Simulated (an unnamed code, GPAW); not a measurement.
## Ballistic transport through methylbenzenedithiol between two Pt chains, from relaxation to T(E)

Aim: the conductance of methylbenzenedithiol between two Pt chains after relaxation, and whether geometry, basis or functional moves it most.

Calculated with GPAW 26.7.0 and the unnamed code; unnamed-code plane waves; relaxation of the junction with the lead ends held; PAW set soft_1, in the first sound run; inputs show where later runs differ.

## 1. The starting structure

The cell holds 31 atoms: 16 Pt, 2 S, 7 C and 6 H. Its edges and angles: a = 16.574 Å, b = 11.382 Å, c = 43.974 Å, α = 90.0°, β = 90.0°, γ = 90.0°. Regions: left lead, 8 atoms (8 Pt); channel, 15 atoms (2 S, 7 C and 6 H); right lead, 8 atoms (8 Pt). Vacuum lies along a and b. The structure is stacked along c, and the current runs across the ab planes.

## 2. Relaxing the atoms

Transmission follows bond lengths closely, so the atoms between the held lead ends are relaxed first, from a slightly shaken start that lets symmetry break.

input.yaml reads:

```yaml
crystal:
  lattice:
    - [16.5735900032, 0.0, 0.0]
    - [0.0, 11.3815422851, 0.0]
    - [0.0, 0.0, 43.9739449346]
  atoms:
    - { symbol: Pt, position: [0.5, 0.5, 0.0272888867] }
    - { symbol: Pt, position: [0.5, 0.5, 0.08186666] }
    - { symbol: Pt, position: [0.5, 0.5, 0.1364444334] }
    - { symbol: Pt, position: [0.5, 0.5, 0.1910222067] }
    - { symbol: Pt, position: [0.5, 0.5, 0.2455999801] }
    - { symbol: Pt, position: [0.5, 0.5, 0.3001777534] }
    - { symbol: Pt, position: [0.4992844617, 0.5006956392, 0.3551697231] }
    - { symbol: Pt, position: [0.4982402851, 0.5020234452, 0.4095073064] }
    - { symbol: S, position: [0.6085520647, 0.3865279007, 0.4288868124] }
    - { symbol: C, position: [0.601434688, 0.3833080795, 0.4692947861] }
    - { symbol: H, position: [0.4717762861, 0.3754685092, 0.4713341981] }
    - { symbol: H, position: [0.7291325301, 0.3805926507, 0.4729998913] }
    - { symbol: C, position: [0.5288679303, 0.3719805737, 0.4833191531] }
    - { symbol: C, position: [0.6748233666, 0.3763586758, 0.4842254104] }
    - { symbol: C, position: [0.5266683389, 0.3636902131, 0.5144652869] }
    - { symbol: C, position: [0.6728910643, 0.3719816954, 0.5176838963] }
    - { symbol: H, position: [0.8028103902, 0.3694530627, 0.5180061055] }
    - { symbol: H, position: [0.4690741973, 0.3651156529, 0.5266217784] }
    - { symbol: C, position: [0.599949561, 0.3665952109, 0.5333513786] }
    - { symbol: C, position: [0.7488125926, 0.361520544, 0.5340308037] }
    - { symbol: H, position: [0.7592863257, 0.2844679081, 0.547464702] }
    - { symbol: H, position: [0.7549635013, 0.4393218739, 0.5489997374] }
    - { symbol: S, position: [0.5922974746, 0.3590411979, 0.5723064059] }
    - { symbol: Pt, position: [0.5003278458, 0.4982931026, 0.5906803851] }
    - { symbol: Pt, position: [0.4979830024, 0.4998772899, 0.6447425256] }
    - { symbol: Pt, position: [0.5, 0.5, 0.6998222466] }
    - { symbol: Pt, position: [0.5, 0.5, 0.7544000199] }
    - { symbol: Pt, position: [0.5, 0.5, 0.8089777933] }
    - { symbol: Pt, position: [0.5, 0.5, 0.8635555666] }
    - { symbol: Pt, position: [0.5, 0.5, 0.91813334] }
    - { symbol: Pt, position: [0.5, 0.5, 0.9727111133] }
kpoints:
  mp_grid: { grid: [1, 1, 2] }
hamiltonian:
  xc: pbe
  pseudopotentials: { kind: paw, paw: { folder: soft_1 } }
scf:
  occupations: { method: fermi_dirac, width: 0.1 }
relax:
  f_tol: 0.03
  max_steps: 80
  constraints: [{ sites: [0, 1, 2, 3, 4, 5, 25, 26, 27, 28, 29, 30] }]
```

The run is started by

```console
$ dft run input.yaml --threads 4 --pin off --max-ram 8192MiB --backend cpu --events-out ev --progress --plain --runs-dir out
```

Numbers of over 12 decimals in the logs are rounded to 6 here.

The program printed:

```text
Engine: dft, aarch64-unknown-linux-gnu
Pseudopotentials: kind: paw
Pseudopotential: Pt, paw, valence charge 18, recommended cutoff 420 eV (normal), soft_1/Pt.paw
Pseudopotential: S, paw, valence charge 6, recommended cutoff 420 eV (normal), soft_1/S.paw
Pseudopotential: C, paw, valence charge 4, recommended cutoff 420 eV (normal), soft_1/C.paw
Pseudopotential: H, paw, valence charge 1, recommended cutoff 420 eV (normal), soft_1/H.paw
Functional definition: PBE
  parameter kappa = 0.804
  parameter beta = 0.066725
  exchange = pbe_x(kappa = kappa, mu = beta*pi^2/3)
  correlation = pbe_c(beta = beta)
Crystal: 31 atoms, lattice volume = 8294.938 Å³
Basis set: ecut = 420 eV, 162059 PW (Γ), exchange–correlation on 240×160×600 points (8 copies of the dense FFT grid, shifted against one another)
Bands: 201, of which v1, the nominal top of the filled ones, is band 167 counted from 1 (166 counted from 0)
Symmetry: 1 space group operations
Space group: P1 (ITA 1), of the structure as read, at distance tolerance 2.0e-4 Å
k-points: 2
Non-local potential: Pt, projectors of the file, l = 0: 3, l = 1: 2, l = 2: 2, l = 3: 1
Non-local potential: S, projectors of the file, l = 0: 2, l = 1: 2, l = 2: 1
Non-local potential: C, projectors of the file, l = 0: 2, l = 1: 2, l = 2: 1
Non-local potential: H, projectors of the file, l = 0: 2, l = 1: 1
PAW form: soft (Blöchl's): semilocal exchange-correlation on the pseudo side does not see the compensation charge
PAW one-centre angular grid: Pt, 590 points (default); XC on 64 Gauss nodes
PAW one-centre angular grid: S, 110 points (default); XC on 64 Gauss nodes
PAW one-centre angular grid: C, 110 points (default); XC on 64 Gauss nodes
PAW one-centre angular grid: H, 110 points (default); XC on 64 Gauss nodes
Initial density: superposition of atomic densities (neutral atoms: chi_scale 0, normalization atom)
Initial wavefunctions: pseudopotential atomic-orbital guess
Functional: x = pbe(κ = 0.804, μ = 0.219515), c = pbe(β = 0.066725)
SCF iter   1: F=—  HF=-204025.057367 eV  |F-HF|=—  |Δ(HF+E_count)|=         —  Δρ=2.53e-2  dr2=1.08e2  ethr=3.10e-3  ⟨swp⟩=19.5  Hψ=3777  notcnv=0  defer=17
preconditioner: auto → LDOS  [metal: Δε(μ)=0.060 eV  Ē_g=5.337 eV  σ=0.100 eV  W_gap=0.15  n_scr=558 (ndim 8)  ℏωp=5.7 eV  f_vac=0.861  D(μ)=23.92/eV (n_scr^D=54)  β→1.0]
SCF iter   2: F=—  HF=-204013.850232 eV  |F-HF|=—  |Δ(HF+E_count)|=    1.12e1  Δρ=1.50e-2  dr2=2.12e1  ethr=3.10e-3  ⟨swp⟩=7.5  Hψ=1538  notcnv=0  defer=16
SCF iter   3: F=—  HF=-204010.158961 eV  |F-HF|=—  |Δ(HF+E_count)|=    3.69e0  Δρ=4.90e-3  dr2=2.74e0  ethr=3.10e-3  ⟨swp⟩=4.5  Hψ=1148  notcnv=0  defer=22
SCF iter   4: F=—  HF=-204009.519296 eV  |F-HF|=—  |Δ(HF+E_count)|=   6.40e-1  Δρ=1.27e-3  dr2=2.26e-1  ethr=8.21e-4  ⟨swp⟩=3.0  Hψ=1077  notcnv=0  defer=22
SCF iter   5: F=—  HF=-204009.512890 eV  |F-HF|=—  |Δ(HF+E_count)|=   6.41e-3  Δρ=5.72e-4  dr2=5.37e-2  ethr=6.77e-5  ⟨swp⟩=2.0  Hψ=979  notcnv=0  defer=22
SCF iter   6: F=—  HF=-204009.511380 eV  |F-HF|=—  |Δ(HF+E_count)|=   1.51e-3  Δρ=2.32e-4  dr2=1.04e-2  ethr=1.61e-5  ⟨swp⟩=2.0  Hψ=930  notcnv=0  defer=22
SCF iter   7: F=—  HF=-204009.510062 eV  |F-HF|=—  |Δ(HF+E_count)|=   1.32e-3  Δρ=1.21e-4  dr2=2.43e-3  ethr=3.11e-6  ⟨swp⟩=2.0  Hψ=983  notcnv=0  defer=22
SCF iter   8: F=—  HF=-204009.510222 eV  |F-HF|=—  |Δ(HF+E_count)|=   1.60e-4  Δρ=5.36e-5  dr2=5.68e-4  ethr=7.28e-7  ⟨swp⟩=2.0  Hψ=955  notcnv=0  defer=22
SCF iter   9: F=—  HF=-204009.510351 eV  |F-HF|=—  |Δ(HF+E_count)|=   1.29e-4  Δρ=2.46e-5  dr2=1.03e-4  ethr=1.70e-7  ⟨swp⟩=2.5  Hψ=968  notcnv=0  defer=22
SCF iter  10: F=—  HF=-204009.510408 eV  |F-HF|=—  |Δ(HF+E_count)|=   5.71e-5  Δρ=1.13e-5  dr2=2.41e-5  ethr=3.09e-8  ⟨swp⟩=2.5  Hψ=951  notcnv=0  defer=22
SCF iter  11: F=-204009.510422 eV  HF=-204009.510418 eV  |F-HF|=4.68e-6  |Δ(HF+E_count)|=   9.79e-6  Δρ=5.00e-6  dr2=4.26e-6  ethr=6.74e-9  ⟨swp⟩=4.0  Hψ=1566  notcnv=0
SCF 1 converged in 11 iterations: F = -204009.510422 eV  dr2 = 4.26e-6
  greatest PAW one-centre occupation: 1.000 electrons in one spin orbital (limit 2), on the Pt atom at site 5 (counted from 0), in its partial waves of l = 0
relax step   1: F+E_penalty+E_count = -204009.51042247 eV  Δ(F+E_penalty+E_count) = +0.000e0 eV  max|allowed force component| = 4.385e0 eV/Å  Δτ_max = 0.0000 Å  (11 SCF iters, dr2 threshold 2.25e-5 eV, accepted)
Initial density: handed on by an earlier stage of this run
Initial wavefunctions: those handed on with the density
iter 1 solved again at ethr=1.38e-3 eV; its pass at ethr=3.10e-3 eV (dr2=4.61e0 eV) is discarded
SCF iter   1: F=—  HF=-204010.804344 eV  |F-HF|=—  |Δ(HF+E_count)|=         —  Δρ=5.16e-3  dr2=4.62e0  ethr=1.38e-3  ⟨swp⟩=1.0  Hψ=3193  notcnv=0  defer=22
preconditioner: auto → LDOS  [metal: Δε(μ)=0.091 eV  Ē_g=5.706 eV  σ=0.100 eV  W_gap=0.21  n_scr=558 (ndim 8)  ℏωp=5.8 eV  f_vac=0.871  D(μ)=30.53/eV (n_scr^D=88)  β→1.0]
SCF iter   2: F=—  HF=-204010.648522 eV  |F-HF|=—  |Δ(HF+E_count)|=   1.56e-1  Δρ=2.12e-3  dr2=6.31e-1  ethr=1.38e-3  ⟨swp⟩=3.5  Hψ=1024  notcnv=0  defer=22
SCF iter   3: F=—  HF=-204010.517659 eV  |F-HF|=—  |Δ(HF+E_count)|=   1.31e-1  Δρ=8.78e-4  dr2=1.38e-1  ethr=1.89e-4  ⟨swp⟩=3.0  Hψ=1162  notcnv=0  defer=22
SCF iter   4: F=—  HF=-204010.486964 eV  |F-HF|=—  |Δ(HF+E_count)|=   3.07e-2  Δρ=1.90e-4  dr2=5.38e-3  ethr=4.14e-5  ⟨swp⟩=2.0  Hψ=1091  notcnv=0  defer=22
SCF iter   5: F=—  HF=-204010.485959 eV  |F-HF|=—  |Δ(HF+E_count)|=   1.00e-3  Δρ=6.97e-5  dr2=9.44e-4  ethr=1.61e-6  ⟨swp⟩=2.0  Hψ=970  notcnv=0  defer=22
SCF iter   6: F=—  HF=-204010.486270 eV  |F-HF|=—  |Δ(HF+E_count)|=   3.11e-4  Δρ=3.39e-5  dr2=2.03e-4  ethr=2.83e-7  ⟨swp⟩=3.0  Hψ=961  notcnv=0  defer=22
SCF iter   7: F=—  HF=-204010.486431 eV  |F-HF|=—  |Δ(HF+E_count)|=   1.60e-4  Δρ=1.54e-5  dr2=4.61e-5  ethr=6.07e-8  ⟨swp⟩=2.0  Hψ=900  notcnv=0  defer=22
SCF iter   8: F=-204010.486449 eV  HF=-204010.486445 eV  |F-HF|=4.13e-6  |Δ(HF+E_count)|=   1.43e-5  Δρ=8.35e-6  dr2=1.28e-5  ethr=1.38e-8  ⟨swp⟩=4.0  Hψ=1514  notcnv=0
SCF 2 converged in 8 iterations: F = -204010.486449 eV  dr2 = 1.28e-5
relax step   2: F+E_penalty+E_count = -204010.48644907 eV  Δ(F+E_penalty+E_count) = -9.760e-1 eV  max|allowed force component| = 2.062e0 eV/Å  Δτ_max = 0.1922 Å  (8 SCF iters, dr2 threshold 1.00e-4 eV, accepted)
iter 1 solved again at ethr=2.53e-4 eV; its pass at ethr=3.10e-3 eV (dr2=8.44e-1 eV) is discarded
SCF iter   1: F=—  HF=-204010.907139 eV  |F-HF|=—  |Δ(HF+E_count)|=         —  Δρ=3.78e-3  dr2=8.78e-1  ethr=2.53e-4  ⟨swp⟩=2.0  Hψ=3147  notcnv=0  defer=22
[...]
relax step  19: F+E_penalty+E_count = -204011.68987227 eV  Δ(F+E_penalty+E_count) = -3.680e-3 eV  max|allowed force component| = 6.221e-2 eV/Å  Δτ_max = 0.1523 Å  (8 SCF iters, dr2 threshold 1.37e-6 eV, accepted)
relax step  20: F+E_penalty+E_count = -204011.69158092 eV  Δ(F+E_penalty+E_count) = -1.709e-3 eV  max|allowed force component| = 9.899e-2 eV/Å  Δτ_max = 0.1838 Å  (9 SCF iters, dr2 threshold 1.17e-6 eV, accepted)
relax step  21: F+E_penalty+E_count = -204011.69395200 eV  Δ(F+E_penalty+E_count) = -2.371e-3 eV  max|allowed force component| = 6.303e-2 eV/Å  Δτ_max = 0.0206 Å  (7 SCF iters, dr2 threshold 8.38e-6 eV, accepted)
relax step  22: F+E_penalty+E_count = -204011.69532440 eV  Δ(F+E_penalty+E_count) = -1.372e-3 eV  max|allowed force component| = 2.424e-2 eV/Å  Δτ_max = 0.0288 Å  (6 SCF iters, dr2 threshold 1.61e-6 eV, accepted)
relax step  23: F+E_penalty+E_count = -204011.69532524 eV  Δ(F+E_penalty+E_count) = -8.414e-7 eV  max|allowed force component| = 2.427e-2 eV/Å  Δτ_max = 0.0000 Å  (4 SCF iters, accepted)
relax step  24: F+E_penalty+E_count = -204011.69597810 eV  Δ(F+E_penalty+E_count) = -6.529e-4 eV  max|allowed force component| = 1.893e-2 eV/Å  Δτ_max = 0.0672 Å  (9 SCF iters, accepted)
SCF iter   1: F=—  HF=-204011.760670 eV  |F-HF|=—  |Δ(HF+E_count)|=         —  Δρ=2.27e-3  dr2=2.52e-1  ethr=7.63e-4  ⟨swp⟩=3.0  Hψ=1565  notcnv=0  defer=21
preconditioner: auto → LDOS  [metal: Δε(μ)=0.103 eV  Ē_g=5.771 eV  σ=0.100 eV  W_gap=0.25  n_scr=558 (ndim 8)  ℏωp=5.8 eV  f_vac=0.871  D(μ)=30.65/eV (n_scr^D=88)  β→1.0]
SCF iter   2: F=—  HF=-204011.736507 eV  |F-HF|=—  |Δ(HF+E_count)|=   2.42e-2  Δρ=9.00e-4  dr2=1.10e-1  ethr=7.54e-5  ⟨swp⟩=3.0  Hψ=1296  notcnv=0  defer=21
SCF iter   3: F=—  HF=-204011.698172 eV  |F-HF|=—  |Δ(HF+E_count)|=   3.83e-2  Δρ=1.93e-4  dr2=4.92e-3  ethr=3.29e-5  ⟨swp⟩=3.0  Hψ=1042  notcnv=0  defer=21
SCF iter   4: F=—  HF=-204011.697404 eV  |F-HF|=—  |Δ(HF+E_count)|=   7.68e-4  Δρ=6.21e-5  dr2=6.03e-4  ethr=1.47e-6  ⟨swp⟩=3.0  Hψ=1041  notcnv=0  defer=21
SCF iter   5: F=—  HF=-204011.697349 eV  |F-HF|=—  |Δ(HF+E_count)|=   5.53e-5  Δρ=1.64e-5  dr2=3.97e-5  ethr=1.80e-7  ⟨swp⟩=2.0  Hψ=1002  notcnv=0  defer=21
SCF iter   6: F=—  HF=-204011.696380 eV  |F-HF|=—  |Δ(HF+E_count)|=   9.69e-4  Δρ=9.05e-6  dr2=1.53e-5  ethr=1.19e-8  ⟨swp⟩=2.0  Hψ=1010  notcnv=0  defer=21
SCF iter   7: F=—  HF=-204011.696389 eV  |F-HF|=—  |Δ(HF+E_count)|=   9.60e-6  Δρ=4.75e-6  dr2=4.03e-6  ethr=4.58e-9  ⟨swp⟩=3.0  Hψ=945  notcnv=0  defer=21
SCF iter   8: F=—  HF=-204011.696394 eV  |F-HF|=—  |Δ(HF+E_count)|=   4.25e-6  Δρ=2.02e-6  dr2=7.16e-7  ethr=1.21e-9  ⟨swp⟩=3.0  Hψ=970  notcnv=0  defer=21
SCF iter   9: F=-204011.696395 eV  HF=-204011.696395 eV  |F-HF|=3.69e-7  |Δ(HF+E_count)|=   1.04e-6  Δρ=7.54e-7  dr2=9.69e-8  ethr=2.99e-11  ⟨swp⟩=3.5  Hψ=2265  notcnv=0
SCF 25 converged in 9 iterations: F = -204011.696395 eV  dr2 = 9.69e-8
relax step  25: F+E_penalty+E_count = -204011.69639510 eV  Δ(F+E_penalty+E_count) = -4.170e-4 eV  max|allowed force component| = 2.374e-2 eV/Å  Δτ_max = 0.1140 Å  (9 SCF iters, accepted)
SCF converged after 9 iterations
Free energy (F): -204011.696395 eV
Harris-Foulkes:  -204011.696395 eV  (|F-HF|=3.69e-7)
Internal energy: -204010.653607 eV  (E = F + TS)
E sigma→0 (E₀):  -204011.175001 eV
Entropy (-TS):   -1.042788 eV (-33.638 meV/atom)
Fermi energy:    -4.799135 eV
--- Per-component energies (eV) ---
  E_band       = -10318.851741
  E_kinetic    = 10439.134450
  E_local      = -133738.449370  (includes V_loc(G=0)·N_el)
  E_nonlocal   = 3520.350693
  E_hartree    = 59785.178844
  E_xc         = -4226.909709
  E_vxc        = -4907.525790  (∫ρ·V_xc dr)
  E_paw        = -153682.287978  (= ΣΔE_a)
  E_vpaw       = -5202.727893  (= ΣTr[D̂ρ^β])
  E_aug_tail   = 0.011356  (compensation charges beyond the density's cutoff)
  E_ewald      = 13892.318106
  E_smearing   = -1.042788  (= −TS)
  E_closure    = -0.000000  (closes the sum)
  Σ components = -204011.696395   (vs F -204011.696395, Δ=0.00e0)
--- Forces (eV/Å), atoms counted from 1 ---
  atom   1  Pt    -0.02385859     0.00768381    -0.00895364
  atom   2  Pt    -0.02701642     0.00174709    -0.00339066
  atom   3  Pt     0.00856396    -0.00963625     0.01004987
  atom   4  Pt     0.06478688    -0.02276581     0.06042425
  atom   5  Pt     0.15686403    -0.04524759    -0.08192979
  atom   6  Pt    -0.19061851     0.06464338    -0.31194019
  atom   7  Pt     0.00204143     0.00014819     0.01349268
  atom   8  Pt     0.00608179    -0.00462610    -0.00179115
  atom   9  S     -0.00545168     0.00432092    -0.00382452
  atom  10  C     -0.01409143     0.00193061     0.01429796
  atom  11  H      0.01214365    -0.00557570     0.00103347
  atom  12  H     -0.02256738     0.00738671     0.00995035
  atom  13  C      0.01944841    -0.00585493    -0.01529483
  atom  14  C     -0.00017707     0.00339582    -0.00679099
  atom  15  C      0.00315927    -0.00493785     0.01148288
  atom  16  C     -0.01763254     0.00485438     0.00098609
  atom  17  H     -0.02373845     0.00558879     0.01308090
  atom  18  H      0.01996233    -0.00630688    -0.01069499
  atom  19  C      0.02205996    -0.01222736     0.00403127
  atom  20  C      0.00975088    -0.00687988     0.00743692
  atom  21  H      0.00337595     0.01391884    -0.00157703
  atom  22  H     -0.00428382    -0.00917107    -0.01037864
  atom  23  S      0.00402960     0.00470866    -0.01866615
  atom  24  Pt    -0.00367637     0.00360003     0.01048663
  atom  25  Pt     0.00087756     0.00107086    -0.00348327
  atom  26  Pt    -0.16614409     0.10419389     0.29649817
  atom  27  Pt     0.13384999    -0.09199230     0.07856222
  atom  28  Pt     0.05860577    -0.03580965    -0.05692363
  atom  29  Pt     0.01323043    -0.00161259    -0.00751863
  atom  30  Pt    -0.01840512     0.01929877     0.00342847
  atom  31  Pt    -0.02090253     0.01417712     0.00785602
  max |Σ_I F_I| component: 2.68e-4 eV/Å
--- Relaxed structure (25 steps of the walk, 25 accepted, 0 SCFs on fresh bases) ---
  F+E_penalty+E_count = -204011.69639510 eV   max|allowed force component| = 2.374e-2 eV/Å
  atoms:
    - { symbol: Pt, position: [0.5, 0.500000, 0.027289] }
    - { symbol: Pt, position: [0.5, 0.500000, 0.08186666] }
    - { symbol: Pt, position: [0.5, 0.500000, 0.1364444334] }
    - { symbol: Pt, position: [0.5, 0.500000, 0.1910222067] }
    - { symbol: Pt, position: [0.5, 0.500000, 0.2455999801] }
    - { symbol: Pt, position: [0.5, 0.500000, 0.3001777534] }
    - { symbol: Pt, position: [0.585445, 0.461182, 0.342405] }
    - { symbol: Pt, position: [0.572230, 0.501144, 0.396156] }
    - { symbol: S, position: [0.661360, 0.463421, 0.430623] }
    - { symbol: C, position: [0.638220, 0.435262, 0.468566] }
    - { symbol: H, position: [0.516586, 0.505699, 0.473316] }
    - { symbol: H, position: [0.757750, 0.359868, 0.472013] }
    - { symbol: C, position: [0.567400, 0.465185, 0.485054] }
    - { symbol: C, position: [0.703142, 0.382399, 0.484640] }
    - { symbol: C, position: [0.563530, 0.444051, 0.515979] }
    - { symbol: C, position: [0.700140, 0.358228, 0.515452] }
    - { symbol: H, position: [0.820642, 0.288628, 0.514342] }
    - { symbol: H, position: [0.509333, 0.468011, 0.528627] }
    - { symbol: C, position: [0.628228, 0.389372, 0.531908] }
    - { symbol: C, position: [0.771170, 0.300659, 0.530614] }
    - { symbol: H, position: [0.755077, 0.214071, 0.539912] }
    - { symbol: H, position: [0.793410, 0.353413, 0.549800] }
    - { symbol: S, position: [0.626620, 0.344880, 0.569796] }
    - { symbol: Pt, position: [0.546838, 0.420120, 0.603517] }
    - { symbol: Pt, position: [0.574461, 0.429054, 0.657435] }
    - { symbol: Pt, position: [0.5, 0.500000, 0.6998222466] }
    - { symbol: Pt, position: [0.5, 0.500000, 0.7544000199] }
    - { symbol: Pt, position: [0.5, 0.500000, 0.8089777933] }
    - { symbol: Pt, position: [0.5, 0.500000, 0.8635555666] }
    - { symbol: Pt, position: [0.5, 0.500000, 0.91813334] }
    - { symbol: Pt, position: [0.5, 0.500000, 0.972711] }
```

Run time: 51 min. Hardware: 4 threads of Arm Neoverse N1, shared host; peak memory 7.3 GiB; 3.3 h of CPU time.

The steps of the relaxation (22 of 25):

```
step  energy less that of the first step (eV)  largest force component (eV/Å)
   1                                   0.0000                          4.3851
   2                                  -0.9760                          2.0624
   3                                  -1.1940                          0.6368
   4                                  -1.3380                          0.4284
   6                                  -1.6491                          0.2653
   7                                  -1.7947                          0.3153
   8                                  -1.9241                          0.1850
   9                                  -2.0193                          0.0989
  10                                  -2.0633                          0.1798
  11                                  -2.0887                          0.0960
  12                                  -2.1040                          0.1026
  14                                  -2.1423                          0.1365
  15                                  -2.1525                          0.1709
  16                                  -2.1621                          0.1422
  17                                  -2.1703                          0.1224
  18                                  -2.1758                          0.0673
  19                                  -2.1794                          0.0622
  20                                  -2.1812                          0.0990
  22                                  -2.1849                          0.0242
  23                                  -2.1849                          0.0243
  24                                  -2.1856                          0.0189
  25                                  -2.1860                          0.0237
```

The atoms that moved most (Å):

```
atom     dx      dy      dz  length
 H11  0.743   1.482   0.087   1.660
Pt25  1.268  -0.806   0.558   1.602
 Pt7  1.428  -0.450  -0.561   1.599
 Pt8  1.226  -0.010  -0.587   1.360
 H18  0.667   1.171   0.088   1.351
Pt24  0.771  -0.890   0.564   1.306
 C13  0.639   1.061   0.076   1.241
  S9  0.875   0.875   0.076   1.240
```

This step gave:

* free energy: -204011.6964 eV
* smearing term TS: 1.043 eV
* symmetry operations: 1

The relaxation lowered the energy of the cell by 2.19 eV.

[end of part 1 of 4]

[Logs are printed without paths, hosts, clocks, repeated set-up lines and the standing remarks that a program may print on its own settings, such as how far it seeks lower states.]

[Hosts, paths, dates, database ids (printed as entryN), source tags and the programs' standing remarks are cut or masked in the printed files.]
